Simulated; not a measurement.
# 1T-BiSI monolayer in a perpendicular field

Wanted: the out-of-plane response of the 1T-BiSI monolayer. A positive field points along +c.

Main program and level: unnamed code; plane-wave DFT, PBE-D3(BJ), built-in PAW.

## 1. The structure

The cell holds 3 atoms: 1 I, 1 Bi and 1 S. Its edges and angles: a = 4.237 Å, b = 4.237 Å, c = 36.971 Å, α = 90.0°, β = 90.0°, γ = 120.0°. Vacuum lies along c.

## 2. Relaxation

The starting cell is a guess, so the in-plane lattice and the atoms are relaxed first, with the slab cut off from its images along the normal.

input.yaml reads:

```yaml
crystal:
  lattice:
    - [4.237, 0.0, 0.0]
    - [-2.1185, 3.6693496358, 0.0]
    - [0.0, 0.0, 36.9712880095]
  atoms:
    - { symbol: I, position: [0.6666666667, 0.3333333333, 0.4598162768] }
    - { symbol: Bi, position: [0.0, 0.0, 0.5098325257] }
    - { symbol: S, position: [0.3333333333, 0.6666666667, 0.5401837232] }
  periodic: [true, true, false]
kpoints:
  mp_grid: { grid: [12, 12, 1] }
hamiltonian:
  xc: pbe
  dispersion: d3bj
scf:
  occupations: { method: fermi_dirac, width: 0.05 }
  convergence: { dr2_threshold: 1.0e-09 }
relax:
  f_tol: 0.004
  max_steps: 90
  cell: {}
output:
  write_potential: true
  write_density: true
  volumetric_format: npy
```

Run with:

```
> dft run input.yaml --threads 2 --pin off --max-ram 3072MiB --backend cpu --events-out ev --progress --plain --runs-dir out
```

Numbers of over 12 decimals in the logs are rounded to 6 here.

Output:

```text
Warning: relax.cell: scf.convergence.dr2_threshold = 1e-9 eV is looser than the 1.78301521914e-10 eV advised for a relaxation that steers and ends on the stress (1e-10 eV for each atom of the cell: 3, times the square of relax.cell.stress_2d_tol = 0.05 N/m over 13.0 Å (the atoms' height at the walk's start and 5 Å past either face), 3.855e-2 GPa, over a crystal's default 0.05). What an SCF threshold leaves in a stress goes as its square root, and in the free energy as the threshold itself, and one threshold admits the most on a small cell: [figures from the program's tests cut] Set scf.convergence.dr2_threshold to 1.78301521914e-10 eV or tighter. [rest of the remark cut]
Engine: dft, x86_64-unknown-linux-gnu
Pseudopotentials: kind: paw
Pseudopotential: I, paw, valence charge 17, recommended cutoff 420 eV (normal), I.paw
Pseudopotential: Bi, paw, valence charge 15, recommended cutoff 420 eV (normal), Bi.paw
Pseudopotential: S, paw, valence charge 6, recommended cutoff 420 eV (normal), S.paw
Functional definition: PBE
  parameter kappa = 0.804
  parameter beta = 0.066725
  exchange = pbe_x(kappa = kappa, mu = beta*pi^2/3)
  correlation = pbe_c(beta = beta)
Crystal: 3 atoms, lattice volume = 574.794 Å³
Basis set: ecut = 420 eV, 11145 PW (Γ), exchange–correlation on 60×60×500 points (8 copies of the dense FFT grid, shifted against one another)
Bands: 23, of which v1, the nominal top of the filled ones, is band 19 counted from 1 (18 counted from 0)
Symmetry: 6 space group operations
Space group: P3m1 (ITA 156), of the structure as read, at distance tolerance 8.3e-5 Å
k-points: 19 of 144 (time reversal used)
Non-local potential: I, projectors of the file, l = 0: 2, l = 1: 2, l = 2: 2, l = 3: 2
Non-local potential: Bi, projectors of the file, l = 0: 2, l = 1: 2, l = 2: 2, l = 3: 2
Non-local potential: S, projectors of the file, l = 0: 2, l = 1: 2, l = 2: 2
PAW form: soft (Blöchl's): semilocal exchange-correlation on the pseudo side does not see the compensation charge
PAW one-centre angular grid: I, 590 points (default); XC on 64 Gauss nodes
PAW one-centre angular grid: Bi, 590 points (default); XC on 64 Gauss nodes
PAW one-centre angular grid: S, 110 points (default); XC on 64 Gauss nodes
Initial density: superposition of atomic densities (neutral atoms: chi_scale 0, normalization atom), corrected by the library's trained network
Initial wavefunctions: pseudopotential atomic-orbital guess
Functional: x = pbe(κ = 0.804, μ = 0.219515), c = pbe(β = 0.066725)
SCF iter   1: F=—  HF=-20813.127915 eV  |F-HF|=—  |Δ(HF+E_count)|=         —  Δρ=7.26e-4  dr2=3.02e-2  ethr=1.77e-3  ⟨swp⟩=17.8  Hψ=3782  notcnv=0
preconditioner: auto → Resta (q_TF=auto, 1.735 Å⁻¹)  ε∞=1.5  [insulator: Δε(μ)=1.532 eV  Ē_g=9.226 eV  σ=0.050 eV  W_gap=1.00  n_scr=38 (ndim 8)  ℏωp=6.6 eV  f_vac=0.812  D(μ)=0.00/eV (n_scr^D=0)  ε∞_Penn≈1.5  vacuum switching on, ρ_ref=6.2e-3 e/Å³]
SCF iter   2: F=—  HF=-20813.138375 eV  |F-HF|=—  |Δ(HF+E_count)|=   1.05e-2  Δρ=1.43e-3  dr2=1.13e-1  ethr=7.94e-5  ⟨swp⟩=5.0  Hψ=1207  notcnv=0
SCF iter   3: F=—  HF=-20813.126076 eV  |F-HF|=—  |Δ(HF+E_count)|=   1.23e-2  Δρ=2.15e-4  dr2=1.03e-3  ethr=7.94e-5  ⟨swp⟩=4.1  Hψ=735  notcnv=0
SCF iter   4: F=—  HF=-20813.126482 eV  |F-HF|=—  |Δ(HF+E_count)|=   4.05e-4  Δρ=1.09e-4  dr2=8.35e-5  ethr=2.72e-6  ⟨swp⟩=3.1  Hψ=871  notcnv=0
SCF iter   5: F=—  HF=-20813.126547 eV  |F-HF|=—  |Δ(HF+E_count)|=   6.52e-5  Δρ=3.60e-5  dr2=8.94e-6  ethr=2.20e-7  ⟨swp⟩=3.1  Hψ=854  notcnv=0
SCF iter   6: F=—  HF=-20813.126570 eV  |F-HF|=—  |Δ(HF+E_count)|=   2.29e-5  Δρ=1.06e-5  dr2=1.37e-6  ethr=2.35e-8  ⟨swp⟩=3.6  Hψ=986  notcnv=0
SCF iter   7: F=—  HF=-20813.126387 eV  |F-HF|=—  |Δ(HF+E_count)|=   1.83e-4  Δρ=3.65e-6  dr2=1.11e-7  ethr=3.62e-9  ⟨swp⟩=3.3  Hψ=852  notcnv=0
SCF iter   8: F=—  HF=-20813.126387 eV  |F-HF|=—  |Δ(HF+E_count)|=   2.64e-7  Δρ=9.71e-7  dr2=8.11e-9  ethr=2.91e-10  ⟨swp⟩=3.2  Hψ=855  notcnv=0
SCF iter   9: F=-20813.126387 eV  HF=-20813.126387 eV  |F-HF|=4.49e-9  |Δ(HF+E_count)|=   4.48e-8  Δρ=2.38e-7  dr2=2.64e-10  ethr=2.63e-12  ⟨swp⟩=13.1  Hψ=3746  notcnv=0
SCF 1 converged in 9 iterations: F = -20813.126387 eV  dr2 = 2.64e-10
  greatest PAW one-centre occupation: 0.999 electrons in one spin orbital (limit 2), on the I atom at site 0 (counted from 0), in its partial waves of l = 2
relax step   1: F+E_penalty+E_count = -20813.12638688 eV  Δ(F+E_penalty+E_count) = +0.000e0 eV  max|allowed force component| = 1.639e0 eV/Å  Δτ_max = 0.0000 Å  P = +2.335 N/m  Ω = 574.794 Å³  fix = [c, alpha, beta]  reactions: c +0.000 N/m  (9 SCF iters, accepted)
Crystal: 3 atoms, lattice volume = 577.840 Å³
Basis set: ecut = 420 eV, 11253 PW (Γ), exchange–correlation on 60×60×500 points (8 copies of the dense FFT grid, shifted against one another)
Initial density: handed on by an earlier stage of this run
Initial wavefunctions: those handed on with the density
iter 1 solved again at ethr=5.61e-4 eV; its pass at ethr=3.10e-3 eV (dr2=2.13e-1 eV) is discarded
SCF iter   1: F=—  HF=-20813.448650 eV  |F-HF|=—  |Δ(HF+E_count)|=         —  Δρ=2.62e-3  dr2=2.24e-1  ethr=5.61e-4  ⟨swp⟩=2.0  Hψ=3428  notcnv=0
preconditioner: auto → Resta (q_TF=auto, 1.733 Å⁻¹)  ε∞=1.5  [insulator: Δε(μ)=1.774 eV  Ē_g=8.873 eV  σ=0.050 eV  W_gap=1.00  n_scr=38 (ndim 8)  ℏωp=6.6 eV  f_vac=0.803  D(μ)=0.00/eV (n_scr^D=0)  ε∞_Penn≈1.5  vacuum switching on, ρ_ref=5.7e-3 e/Å³]
SCF iter   2: F=—  HF=-20813.517355 eV  |F-HF|=—  |Δ(HF+E_count)|=   6.87e-2  Δρ=4.08e-3  dr2=1.03e0  ethr=5.61e-4  ⟨swp⟩=6.0  Hψ=1313  notcnv=0  recentre
SCF iter   3: F=—  HF=-20813.422200 eV  |F-HF|=—  |Δ(HF+E_count)|=   9.52e-2  Δρ=1.49e-3  dr2=3.27e-2  ethr=5.61e-4  ⟨swp⟩=5.6  Hψ=1170  notcnv=0
SCF iter   4: F=—  HF=-20813.417231 eV  |F-HF|=—  |Δ(HF+E_count)|=   4.97e-3  Δρ=4.15e-4  dr2=6.43e-4  ethr=8.61e-5  ⟨swp⟩=3.4  Hψ=738  notcnv=0
SCF iter   5: F=—  HF=-20813.417161 eV  |F-HF|=—  |Δ(HF+E_count)|=   6.95e-5  Δρ=1.53e-4  dr2=9.08e-5  ethr=1.69e-6  ⟨swp⟩=3.6  Hψ=954  notcnv=0
SCF iter   6: F=—  HF=-20813.417183 eV  |F-HF|=—  |Δ(HF+E_count)|=   2.21e-5  Δρ=3.98e-5  dr2=1.23e-5  ethr=2.39e-7  ⟨swp⟩=3.2  Hψ=940  notcnv=0
SCF iter   7: F=—  HF=-20813.417173 eV  |F-HF|=—  |Δ(HF+E_count)|=   1.02e-5  Δρ=1.57e-5  dr2=1.32e-6  ethr=3.24e-8  ⟨swp⟩=2.7  Hψ=743  notcnv=0
SCF iter   8: F=—  HF=-20813.417000 eV  |F-HF|=—  |Δ(HF+E_count)|=   1.73e-4  Δρ=3.49e-6  dr2=1.10e-7  ethr=3.46e-9  ⟨swp⟩=3.0  Hψ=792  notcnv=0
SCF iter   9: F=—  HF=-20813.417000 eV  |F-HF|=—  |Δ(HF+E_count)|=   6.02e-8  Δρ=9.91e-7  dr2=3.77e-9  ethr=2.88e-10  ⟨swp⟩=2.8  Hψ=766  notcnv=0
[...]
SCF iter   5: F=—  HF=-20813.431631 eV  |F-HF|=—  |Δ(HF+E_count)|=   1.09e-4  Δρ=6.39e-5  dr2=5.27e-5  ethr=3.07e-6  ⟨swp⟩=2.1  Hψ=532  notcnv=0
SCF iter   6: F=—  HF=-20813.431577 eV  |F-HF|=—  |Δ(HF+E_count)|=   5.45e-5  Δρ=2.00e-5  dr2=1.52e-6  ethr=1.39e-7  ⟨swp⟩=2.7  Hψ=697  notcnv=0
SCF iter   7: F=—  HF=-20813.431399 eV  |F-HF|=—  |Δ(HF+E_count)|=   1.78e-4  Δρ=5.15e-6  dr2=3.35e-7  ethr=3.99e-9  ⟨swp⟩=3.3  Hψ=892  notcnv=0
SCF iter   8: F=—  HF=-20813.431399 eV  |F-HF|=—  |Δ(HF+E_count)|=   5.42e-9  Δρ=1.10e-6  dr2=9.86e-9  ethr=8.82e-10  ⟨swp⟩=3.1  Hψ=865  notcnv=0
SCF iter   9: F=-20813.431399 eV  HF=-20813.431399 eV  |F-HF|=2.85e-9  |Δ(HF+E_count)|=   1.00e-8  Δρ=4.02e-7  dr2=6.01e-10  ethr=2.63e-12  ⟨swp⟩=11.1  Hψ=4028  notcnv=0
SCF 3 converged in 9 iterations: F = -20813.431399 eV  dr2 = 6.01e-10
relax step   3: F+E_penalty+E_count = -20813.43139913 eV  Δ(F+E_penalty+E_count) = -1.440e-2 eV  max|allowed force component| = 2.635e-1 eV/Å  Δτ_max = 0.0659 Å  P = -1.182 N/m  Ω = 576.749 Å³  energy of the carried Pulay correction = -4.708e-5 eV  fix = [c, alpha, beta]  reactions: c -0.000 N/m  (9 SCF iters, accepted)
[...]
relax step   4: F+E_penalty+E_count = -20813.45655830 eV  Δ(F+E_penalty+E_count) = -2.516e-2 eV  max|allowed force component| = 3.923e-2 eV/Å  Δτ_max = 0.0371 Å  P = -0.694 N/m  Ω = 563.195 Å³  energy of the carried Pulay correction = +2.827e-4 eV  fix = [c, alpha, beta]  reactions: c -0.000 N/m  (10 SCF iters, accepted)
[...]
relax step   5: F+E_penalty+E_count = -20813.46670541 eV  Δ(F+E_penalty+E_count) = -1.015e-2 eV  max|allowed force component| = 6.028e-2 eV/Å  Δτ_max = 0.0368 Å  P = -0.023 N/m  Ω = 546.295 Å³  energy of the carried Pulay correction = +7.050e-4 eV  fix = [c, alpha, beta]  reactions: c -0.000 N/m  (10 SCF iters, accepted)
[...]
relax step   6: F+E_penalty+E_count = -20813.46693124 eV  Δ(F+E_penalty+E_count) = -2.258e-4 eV  max|allowed force component| = 1.185e-2 eV/Å  Δτ_max = 0.0042 Å  P = -0.015 N/m  Ω = 546.388 Å³  energy of the carried Pulay correction = +7.027e-4 eV  fix = [c, alpha, beta]  reactions: c -0.000 N/m  (8 SCF iters, accepted)
[...]
relax step   7: F+E_penalty+E_count = -20813.46694828 eV  Δ(F+E_penalty+E_count) = -1.704e-5 eV  max|allowed force component| = 2.931e-4 eV/Å  Δτ_max = 0.0012 Å  P = +0.001 N/m  Ω = 546.237 Å³  energy of the carried Pulay correction = +7.065e-4 eV  fix = [c, alpha, beta]  reactions: c +0.000 N/m  (7 SCF iters, accepted)
Initial wavefunctions: pseudopotential atomic-orbital guess (no wavefunctions were taken with the density)
iter 1 solved again at ethr=3.49e-6 eV; its pass at ethr=3.10e-3 eV (dr2=1.33e-3 eV) is discarded
SCF iter   1: F=—  HF=-20813.466305 eV  |F-HF|=—  |Δ(HF+E_count)|=         —  Δρ=2.21e-5  dr2=5.08e-7  ethr=3.49e-6  ⟨swp⟩=4.7  Hψ=5041  notcnv=0
eigensolver tolerance schedule: the retry pair's looser diagonalisation over-reported the residual by 2608.93 of it (diagonalisation noise at an unbounded share of the residual, at the tolerance the schedule requests for it); recorded, not acted on — ethr = c·dr2/N_el stays at c = 1.0e-1
preconditioner: auto → Resta (q_TF=auto, 1.750 Å⁻¹)  ε∞=1.6  [insulator: Δε(μ)=2.031 eV  Ē_g=8.830 eV  σ=0.050 eV  W_gap=1.00  n_scr=20 (ndim 8)  ℏωp=6.7 eV  f_vac=0.798  D(μ)=0.00/eV (n_scr^D=0)  ε∞_Penn≈1.6  vacuum switching on, ρ_ref=5.7e-3 e/Å³]
SCF iter   2: F=—  HF=-20813.466287 eV  |F-HF|=—  |Δ(HF+E_count)|=   1.84e-5  Δρ=1.02e-5  dr2=1.19e-7  ethr=1.34e-9  ⟨swp⟩=6.2  Hψ=1633  notcnv=0
SCF iter   3: F=—  HF=-20813.466287 eV  |F-HF|=—  |Δ(HF+E_count)|=   1.75e-7  Δρ=3.55e-6  dr2=5.27e-7  ethr=3.13e-10  ⟨swp⟩=3.7  Hψ=976  notcnv=0  recentre
SCF iter   4: F=—  HF=-20813.466287 eV  |F-HF|=—  |Δ(HF+E_count)|=   4.20e-8  Δρ=2.12e-6  dr2=9.26e-8  ethr=3.13e-10  ⟨swp⟩=3.2  Hψ=849  notcnv=0
SCF iter   5: F=—  HF=-20813.466287 eV  |F-HF|=—  |Δ(HF+E_count)|=   3.93e-9  Δρ=1.01e-6  dr2=2.34e-9  ethr=2.44e-10  ⟨swp⟩=1.8  Hψ=469  notcnv=0
SCF iter   6: F=-20813.466287 eV  HF=-20813.466287 eV  |F-HF|=1.24e-10  |Δ(HF+E_count)|=   1.14e-9  Δρ=2.39e-7  dr2=9.44e-11  ethr=2.63e-12  ⟨swp⟩=18.3  Hψ=4258  notcnv=0
SCF 8 converged in 6 iterations: F = -20813.466287 eV  dr2 = 9.44e-11
relax step   8: F+E_penalty+E_count = -20813.46628720 eV  Δ(F+E_penalty+E_count) = +6.611e-4 eV  max|allowed force component| = 4.396e-4 eV/Å  Δτ_max = 0.0000 Å  P = -0.000 N/m  Ω = 546.237 Å³  fix = [c, alpha, beta]  reactions: c -0.000 N/m  stress off target by 2.12e-4 N/m on what of the cell is left free  SCF on the basis re-selected at this cell (its energy is not comparable with the rows above)  (6 SCF iters)
basis re-selected at this cell: Δ(F+E_penalty+E_count) = +6.611e-4 eV, ΔP = -0.001 N/m vs the last step (what re-selecting the basis moved, of the pressure what is left beyond the Pulay correction that the steps carried, after the strain that the cell walked since its last selection, with what the two solves' SCF thresholds leave and, on support functions, any second-order correction that the steps lacked; it is no m [...]
WARN: The output density's exchange-correlation potential varies sharply where the density is thin. Do not read a vacuum level from v_tot or v_xc, or from such a field of the output density. On a cell that repeats whose density bears no net charge and no dipole along the vacuum's axis use v_es (v_loc + v_h of the components); under efield.dipole_correction with no amplitude use v_es + v_field, which holds any externa [...]
SCF converged after 6 iterations
Free energy (F): -20813.466287 eV
Harris-Foulkes:  -20813.466287 eV  (|F-HF|=1.24e-10)
Internal energy: -20813.466287 eV  (E = F + TS)
E sigma→0 (E₀):  -20813.466287 eV
Fermi energy:    -5.208085 eV
--- Per-component energies (eV) ---
  E_band       = -987.150976
  E_kinetic    = 594.885727
  E_local      = -70513.349788  (includes V_loc(G=0)·N_el)
  E_nonlocal   = 499.840048
  E_hartree    = 34748.874207
  E_xc         = -376.472643
  E_vxc        = -359.894502  (∫ρ·V_xc dr)
  E_paw        = -16078.627189  (= ΣΔE_a)
  E_vpaw       = -706.380057  (= ΣTr[D̂ρ^β])
  E_aug_tail   = -0.000439  (compensation charges beyond the density's cutoff)
  E_ewald      = 30312.129595
  E_disp       = -0.745806  (pairwise vdW)
  E_smearing   = -0.000000  (= −TS)
  E_closure    = -0.000000  (closes the sum)
  Σ components = -20813.466287   (vs F -20813.466287, Δ=0.00e0)
--- Forces (eV/Å), atoms counted from 1 ---
  atom   1  I     -0.00000000    -0.00000000    -0.00023234
  atom   2  Bi    -0.00000000    -0.00000000    -0.00020689
  atom   3  S      0.00000000     0.00000000     0.00043983
  max |Σ_I F_I| component: 6.05e-7 eV/Å
--- 2D stress c σ (N/m, compression-positive) ---
       -0.000212       0.000000       0.000000
       -0.000000      -0.000212       0.000000
        0.000000       0.000000      -0.000000
  P = ½ c Tr σ = -0.0002 N/m
--- Band table (eV; the first three rows and the last of 19) ---
  k-point 0: bands = [... 15 lower, -7.6460, -6.7791, -6.5181, -6.5181, -4.2708, -3.3936, -3.3936, -0.7397]
  k-point 1: bands = [... 15 lower, -7.6298, -6.8712, -6.5417, -6.5087, -4.0908, -3.3771, -3.2828, -0.6268]
  k-point 2: bands = [... 15 lower, -7.7353, -7.3558, -6.6161, -6.3153, -3.9980, -3.0170, -3.0149, -0.4001]
  k-point 18: bands = [... 15 lower, -9.2096, -7.4694, -7.4550, -6.6514, -2.6844, -2.6161, -2.2347, 1.3548]
--- Relaxed structure (7 steps of the walk, 7 accepted, 1 SCFs on fresh bases) ---
  F+E_penalty+E_count = -20813.46628720 eV   max|allowed force component| = 4.396e-4 eV/Å   (the final SCF, on the basis selected at the relaxed cell)
  cell:  # Å, volume = 546.2374 Å³
    - [4.130410, -3.9446363187893175e-18, 0]
    - [-2.065205, 3.577040, 0]
    - [0, 0, 36.9712880095]
  atoms:
    - { symbol: I, position: [0.666667, 0.333333, 0.451546] }
    - { symbol: Bi, position: [9.086463046271991e-19, 0, 0.510770] }
    - { symbol: S, position: [0.333333, 0.666667, 0.547516] }
```

It took 72 s on 2 threads of Intel Xeon Platinum 8488C (Sapphire Rapids), shared host; peak memory 0.85 GiB.

Step by step:

```tsv
step	energy less that of the first step (eV)	largest force component (eV/Å)	volume (Å³)
1	0.0000	1.6394	574.79
2	-0.2906	0.3240	577.84
3	-0.3050	0.2635	576.75
4	-0.3302	0.0392	563.19
5	-0.3403	0.0603	546.30
6	-0.3405	0.0119	546.39
7	-0.3406	0.0003	546.24
8*	-0.3399	0.0004	546.24
```

Relaxation steps marked * repeat the geometry before them on a plane-wave basis chosen anew for their cell, so energy and pressure can jump there.

Forces are held to the 6 operations that the run works with; a distortion that breaks them can't arise in this run.

```tsv
cell as run	before	after	change
a (Å)	4.237	4.130	-2.5 %
b (Å)	4.237	4.130	-2.5 %
```

The atoms that moved most (Å, along periodic axes as changes of fractional coordinates times the final cell, across vacuum about the mean position):

```tsv
atom	dx	dy	dz	length
I1	0.000	0.000	-0.306	0.306
S3	0.000	0.000	0.271	0.271
Bi2	0.000	0.000	0.035	0.035
```

The relaxed structure:

```xyz
3
Lattice="4.1304 0.0000 0.0000 -2.0652 3.5770 0.0000 0.0000 0.0000 36.9713" Properties=species:S:1:pos:R:3
I     2.0652    1.1923   16.6942
Bi    0.0000    0.0000   18.8838
S     0.0000    2.3847   20.2424
```

This step gave:

- gap on the k-mesh: 2.031 eV

The lattice constant a goes from 4.237 to 4.130 Å.

[end of part 1 of 2]

[Logs are printed without paths, hosts, clocks, repeated set-up lines and the standing remarks that a program may print on its own settings, such as how far it seeks lower states.]

[Hosts, paths, dates, database ids (printed as entryN), source tags and the programs' standing remarks are cut or masked in the printed files.]

[Maps of the electrostatic potential energy from the program leave out the sawtooth potential of an applied field or a dipole correction, so their vacuum need not be flat; planar profiles and work functions include it.]
